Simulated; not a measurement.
# Relaxing random alloy of the zinc-blende AlAs-InAs line, x = 0.625 (64 atoms), part 2 of 3

Wanted: the relaxed structure of random alloy of the zinc-blende AlAs-InAs line, x = 0.625 (64 atoms) and its electronic structure.

Kohn-Sham DFT, PBE, PAW (set soft_2), plane waves.

The cell: 12 Al, 32 As and 20 In. The host structure and its lattice constant were typed by rule, without a check against the phase diagram. Only the Γ point is sampled in the main run, in a cell whose shortest periodic width is 12 Å.

So far. Step 3 (Cell and atoms relaxed): The relaxation changed the energy by -44.5 meV/atom, and atoms moved by 0.12 Å r.m.s., 0.22 Å at most.

## (5) Single point at the relaxed geometry

The electronic structure is read at the final geometry, in a run of its own.

The input, input.yaml:

```yaml
crystal:
  lattice:
    - [12.01486, 0.00143, 0.00112]
    - [0.00143, 12.01718, 0.00232]
    - [0.00112, 0.00232, 12.01481]
  atoms:
    - { symbol: Al, position: [0.99591, 0.99747, 0.9977] }
    - { symbol: As, position: [0.1158, 0.11492, 0.11814] }
    - { symbol: In, position: [0.99708, 0.2518, 0.24514] }
    - { symbol: As, position: [0.12459, 0.37557, 0.37416] }
    [... 54 atom lines left out ...]
    - { symbol: Al, position: [0.50434, 0.7516, 0.75273] }
    - { symbol: As, position: [0.62794, 0.87293, 0.87615] }
    - { symbol: Al, position: [0.75217, 0.50265, 0.75517] }
    - { symbol: As, position: [0.86642, 0.62038, 0.88303] }
    - { symbol: In, position: [0.74841, 0.74757, 0.50055] }
    - { symbol: As, position: [0.86628, 0.87991, 0.63211] }
kpoints:
  mp_grid: { grid: [1, 1, 1] }
hamiltonian:
  xc: pbe
scf:
  occupations: { method: fermi_dirac, width: 0.025 }
output:
  forces: true
  stress: true
  populations: true
  dos:
    method: { smearing: { sigma: 0.08 } }
    de: 0.05
    projected: { site_lists: { Al: [Al], As: [As], In: [In] } }
  eigenvalues: true
  write_density: true
  write_potential: true
  volumetric_format: npy
```

On the command line:

```console
$ dft run input.yaml --threads 4 --pin off --max-ram 8192MiB --backend cpu --events-out ev --progress --plain --runs-dir out
```

Numbers of over 12 decimals in the logs are rounded to 6 here.

What it wrote:

```text
[...]
Crystal: 64 atoms, lattice volume = 1734.755 Å³
Basis set: ecut = 420 eV, 33881 PW (Γ), exchange–correlation on 162×162×162 points (8 copies of the dense FFT grid, shifted against one another)
Bands: 466, of which v1, the nominal top of the filled ones, is band 388 counted from 1 (387 counted from 0)
Symmetry: 1 space group operations
[...]
k-points: 1
[...]
SCF iter   1: F=—  HF=-273819.337701 eV  |F-HF|=—  |Δ(HF+E_count)|=         —  Δρ=1.35e-3  dr2=4.65e-2  ethr=1.77e-3  ⟨swp⟩=6.0  Hψ=1709  notcnv=0  defer=30
[...]
SCF iter   9: F=-273819.295875 eV  HF=-273819.295875 eV  |F-HF|=3.49e-10  |Δ(HF+E_count)|=   2.08e-8  Δρ=6.22e-7  dr2=7.05e-9  ethr=1.29e-11  ⟨swp⟩=16.0  Hψ=4092  notcnv=0
SCF 1 converged in 9 iterations: F = -273819.295875 eV  dr2 = 7.05e-9
[...]
SCF converged after 9 iterations
Free energy (F): -273819.295875 eV
[...]
Internal energy: -273819.285879 eV  (E = F + TS)
E sigma→0 (E₀):  -273819.290877 eV
Entropy (-TS):   -0.009996 eV (-0.156 meV/atom)
Fermi energy:    6.915261 eV
[...]
--- Forces (eV/Å), atoms counted from 1 ---
  atom   1  Al    -0.00543464    -0.00839089    -0.00440754
  atom   2  As     0.00529514     0.00131422     0.00529048
  atom   3  In    -0.00258397     0.00442867    -0.00003420
  atom   4  As     0.00218065    -0.00297734    -0.00054798
  atom   5  In     0.00029276    -0.00053639    -0.00268972
  atom   6  As     0.00323156     0.00348687    -0.00248403
  atom   7  In    -0.00292104    -0.00271223     0.00762535
  atom   8  As     0.00153892    -0.00019889     0.00095618
  atom   9  In    -0.00411505     0.00116918     0.00304770
  atom  10  As     0.00291257     0.00057300    -0.00179614
  atom  11  Al    -0.01059175    -0.00262949    -0.00046968
  atom  12  As     0.00426148     0.00271880    -0.00120238
  atom  13  In    -0.00397876    -0.00296306     0.00136330
  atom  14  As     0.00333415     0.00191978     0.00001619
[...]
atom  63  In    -0.00480167     0.00301131    -0.00146061
  atom  64  As     0.00222523     0.00186416    -0.00387735
  max |Σ_I F_I| component: 5.05e-6 eV/Å
--- Stress (GPa, compression-positive) ---
        0.002023      -0.000886      -0.001377
       -0.000886       0.007564      -0.006803
       -0.001377      -0.006803       0.001392
  P = ⅓ Tr σ = 0.0037 GPa (0.037 kbar)
--- Band table (eV) ---
[...]
--- Löwdin populations: 64 sites ---
  site symbol       q [e]
     0     Al      2.5923
     1     As     15.3013
     2     In     12.6859
[...]
63     As     15.2976
  spilling = 0.001736 (of n_electrons = 776.000000)
```

Run time: 36 s. Hardware: 4 threads of Arm Neoverse V2, shared host; peak memory 2.5 GiB; 2.3 min of CPU time.

The run gave:

* free energy: -273819.2959 eV
* free energy per atom: -4278.4265 eV/atom
* SCF cycles: 9
* pressure: 0.00366 GPa
* r.m.s. force component: 0.00332 eV/Å
* longest force: 0.01279 eV/Å
* Fermi energy: 6.915 eV
* gap (highest filled to lowest empty level): 0.2176 eV
* spilling of the projection: 0.001736

Löwdin charges by element (they lack the spilled electrons, 0.021 e an atom on average):

```
element  coordination  atoms  mean charge (e)  spread   least    most
     Al           all     12            0.412  0.0036   0.408   0.417
     As           all     32           -0.309  0.0183  -0.350  -0.279
     In           all     20            0.315  0.0055   0.303   0.326
```

Charge against the make-up of the first shell:

```
In neighbours of As  atoms  mean charge (e)
                  0      1            -0.35
                  1      4           -0.336
                  2     10           -0.319
                  3     12             -0.3
                  4      5           -0.281
```

States in the cell by windows of 1 eV, zero at the Fermi level; the larger projections on atomic orbitals stand beside the total:

```
from (eV)  to (eV)  total  As p  In p  Al p  In s  As s  Al s
      -10       -9   17.4   0.0   2.6   1.5   0.0  12.6   0.0
       -9       -6    0.0   0.0   0.0   0.0   0.0   0.0   0.0
       -6       -5   26.7  12.7   0.8   0.6   8.8   0.2   3.3
       -5       -4   23.3  10.8   1.1   0.9   5.4   1.9   3.0
       -4       -3   20.7  11.4   1.1   2.1   2.4   1.9   1.6
       -3       -2   51.3  31.6  11.3   6.6   0.8   0.2   0.4
       -2       -1   44.2  32.8   6.5   4.3   0.0   0.0   0.0
       -1        0   25.8  20.6   4.1   0.6   0.0   0.0   0.0
        0        1    5.1   0.5   0.4   0.5   1.6   1.3   0.7
        1        2   16.7   2.9   3.2   2.4   3.0   2.2   1.2
        2        3   40.8   8.7  10.3   6.0   6.7   3.8   2.6
        3        4   18.4   4.6   5.3   3.0   1.0   1.0   1.6
```

Between -26 and -10 eV lie 247 more states.

The stored curve holds about 456 of the 776 electrons; the rest, give or take the few that broadening carries across the Fermi level, lie in deeper levels below its range.

The levels nearest the highest filled one (over half full), pooled over k-points and spins:

```csv
level less the highest filled one (eV),occupation
-0.693,2
-0.683,2
-0.658,2
-0.0177,1.99
-0.016,1.99
0,1.98
0.218,0.036
1.08,0
1.12,0
1.15,0
1.18,0
1.53,0
```

Valence density in the ac plane at fractional y = 0.246, with atoms of In and Al within 0.2 Å of it. It is the smooth field of the valence electrons, not physical close to the nuclei.

Ten steps, logarithmic in the rise over the least value, from '0' (0 e/Å³) to '9' (11 e/Å³), each cell a mean:
```
0000125898631100000001247997421000
0001123455321100000001124554211000
1111111111111111111111111221111111
1111110000001112232211100000111111
1111100000000124676421000000011221
0111100000000136999631000000001110
1121100000000135898521000000011111
1222110000001123454321100000011111
1112211111111111111111111111111111
0011122233211110000011122332111000
0001124676421100000001236775310000
0000125899731100000001258997410000
0000125798631100000001247886311000
0000112444321100000001123443211000
0011111111111111100011111111111111
2211110000011112222111100000111122
6532100000001124665321000000011246
9852100000000136998521000000012479
9752100000000136898521000000001369
5431100000001123554321000000001245
2111111000111111121111110000111112
0011111222211110000111112222111000
0000124676421100000001235665210000
0000136899631000000001247997421000
```
Columns run along a (12.0 Å), rows up along c (12.0 Å). Atoms in or near the plane, at fractional coordinates: In at (0.00, 0.25), In at (0.24, 0.00), Al at (0.00, 0.76), In at (0.25, 0.50), In at (0.50, 0.25), In at (0.75, 0.00), In at (0.50, 0.75), In at (0.75, 0.50).

Electrostatic potential energy in the ac plane at fractional y = 0.246, with atoms of In and Al within 0.2 Å of it. With pseudopotentials it is smooth inside the atoms' cores, unlike the true potential.

Ten even steps from '0' (-36 eV) to '9' (11 eV), each cell a mean:
```
9999973000279999999999851001589999
9999987434689999999999985335899999
9999999888999999999999999889999999
7899999999999998777899999999999988
5579999999999985212589999999999765
7568999999999972000279999999998657
6568999999999973000379999999999756
6789999999999987545799999999999876
9999999999999999989999999999999999
9999998877899999999999988778999999
9999986312479999999999863114799999
9999973000168999999999840001589999
9999984100279999999999851002689999
9999998645789999999999986557899999
9999999989999999999999999999999999
8899999999999998878999999999999988
2478999999999985223689999999999852
0048999999999961000379999999998510
0048999999999972000379999999998610
3579999999999986435789999999999863
8899999999999999888999999999999998
9999998878899999999999998888999999
9999986322589999999999974224799999
9999973000269999999999840001589999
```
Columns run along a (12.0 Å; values clipped at the 3rd and 97th percentile), rows up along c (12.0 Å). Atoms in or near the plane, at fractional coordinates: In at (0.00, 0.25), In at (0.24, 0.00), Al at (0.00, 0.76), In at (0.25, 0.50), In at (0.50, 0.25), In at (0.75, 0.00), In at (0.50, 0.75), In at (0.75, 0.50).

Mean Löwdin charges: Al +0.41, As -0.31, In +0.31 e. Charges this small depend on the projection, at times even in sign. The charge on As changes by +0.018 e for each In neighbour that takes the place of another kind, on average.

The surroundings of As60, whose charge lies farthest from its element's mean, nearest first, numbered as they follow in the input and with coordinates relative to it.

```
atom      x      y      z  distance (Å)  bonds  Löwdin charge (e)
As60   0.00   0.00   0.00          0.00      4              -0.35
Al33  -1.47   1.45   1.46          2.53      4               0.41
Al45   1.47   1.49  -1.44          2.54      4               0.41
Al59  -1.49  -1.46  -1.48          2.56      4               0.42
Al55   1.47  -1.47   1.49          2.56      4               0.41
As64   2.86   0.08  -2.93          4.10      4              -0.30
As58   0.00  -2.97  -2.82          4.10      4              -0.32
As24  -2.84   0.01   2.98          4.12      4              -0.32
As34  -0.08   2.96   2.87          4.12      4              -0.30
As42   0.07   2.91  -2.94          4.13      4              -0.30
As30  -2.97  -2.88  -0.08          4.13      4              -0.30
As14  -2.94   2.92   0.09          4.15      4              -0.30
As62   2.86  -3.03   0.08          4.17      4              -0.33
As50   0.06  -2.86   3.07          4.19      4              -0.34
As56   3.05  -0.07   2.87          4.19      4              -0.33
As46   3.04   2.93  -0.08          4.22      4              -0.34
As32  -3.05  -0.16  -2.99          4.28      4              -0.32
```

The column of bonds counts only the pairs As-In within 3.08 Å, As-Al within 2.93 Å; other neighbours, such as metal atoms beside each other in a compound, aren't counted, and periodic images can show an atom twice.

## (6) K-mesh 2×2×2

Large cells are often run on few k-points; this run checks whether the reference had enough.

input.yaml, as its differences from that of step 5:

```diff
@@ -8,3 +8,3 @@
 kpoints:
-  mp_grid: { grid: [1, 1, 1] }
+  mp_grid: { grid: [2, 2, 2] }
 hamiltonian:
@@ -22,4 +22 @@
   eigenvalues: true
-  write_density: true
-  write_potential: true
-  volumetric_format: npy
```

What it wrote:

```text
[...]
Crystal: 64 atoms, lattice volume = 1734.755 Å³
Basis set: ecut = 420 eV, 33881 PW (Γ), exchange–correlation on 162×162×162 points (8 copies of the dense FFT grid, shifted against one another)
Bands: 466, of which v1, the nominal top of the filled ones, is band 388 counted from 1 (387 counted from 0)
Symmetry: 1 space group operations
[...]
k-points: 8
[...]
SCF iter   1: F=—  HF=-273823.802061 eV  |F-HF|=—  |Δ(HF+E_count)|=         —  Δρ=2.04e-3  dr2=1.75e-1  ethr=1.77e-3  ⟨swp⟩=6.0  Hψ=13748  notcnv=0  defer=142
[...]
SCF iter   8: F=—  HF=-273823.723762 eV  |F-HF|=—  |Δ(HF+E_count)|=   1.83e-6  Δρ=2.73e-6  dr2=1.48e-7  ethr=2.68e-10  ⟨swp⟩=2.0  Hψ=6383  notcnv=0  defer=555
SCF iter   9: F=-273823.723763 eV  HF=-273823.723762 eV  |F-HF|=2.26e-8  |Δ(HF+E_count)|=   2.40e-7  Δρ=8.39e-7  dr2=1.70e-8  ethr=1.29e-11  ⟨swp⟩=10.5  Hψ=18045  notcnv=0
SCF 1 converged in 9 iterations: F = -273823.723763 eV  dr2 = 1.70e-8
[...]
SCF converged after 9 iterations
Free energy (F): -273823.723763 eV
[...]
Internal energy: -273823.722757 eV  (E = F + TS)
E sigma→0 (E₀):  -273823.723260 eV
Entropy (-TS):   -0.001005 eV (-0.016 meV/atom)
Fermi energy:    6.879644 eV
[...]
Σ components = -273823.723763   (vs F -273823.723763, Δ=0.00e0)
--- Forces (eV/Å), atoms counted from 1 ---
  atom   1  Al    -0.01234228    -0.01174772    -0.01129649
  atom   2  As    -0.00017567     0.00511214     0.01329796
  atom   3  In     0.00596741     0.00959016    -0.00183553
  atom   4  As     0.00338461    -0.00021459     0.00220741
[...]
atom  64  As     0.00178863    -0.01205547    -0.00821002
  max |Σ_I F_I| component: 9.06e-6 eV/Å
--- Stress (GPa, compression-positive) ---
       -0.053714      -0.002823      -0.009576
       -0.002822      -0.052555      -0.005987
       -0.009576      -0.005987      -0.054004
  P = ⅓ Tr σ = -0.0534 GPa (-0.534 kbar)
--- Band table (eV; the first three rows and the last of 8) ---
[...]
--- Löwdin populations: 64 sites ---
  site symbol       q [e]
     0     Al      2.6202
     1     As     15.2751
     2     In     12.7114
[...]
63     As     15.2754
  spilling = 0.001743 (of n_electrons = 776.000000)
```

Wall time 6.1 min (4 threads); peak memory 6.2 GiB; 23 min of CPU time.

The program notes that it cut back its work space to fit the memory limit.

Geometry and reference: those of the single point at the relaxed geometry.

Forces differ from those of the single point at the relaxed geometry by 12 meV/Å r.m.s.; the energy by -69 meV/atom, the pressure by -0.057 GPa and the gap by +0.015 eV. It took 6.1 min and 9 cycles; the reference's time can't be set against it, since the two runs asked for unlike analyses.

[end of part 2 of 3]

[Logs are printed without paths, hosts, clocks, repeated set-up lines and the standing remarks that a program may print on its own settings, such as how far it seeks lower states.]

[Hosts, paths, dates, database ids (printed as entryN), source tags and the programs' standing remarks are cut or masked in the printed files.]
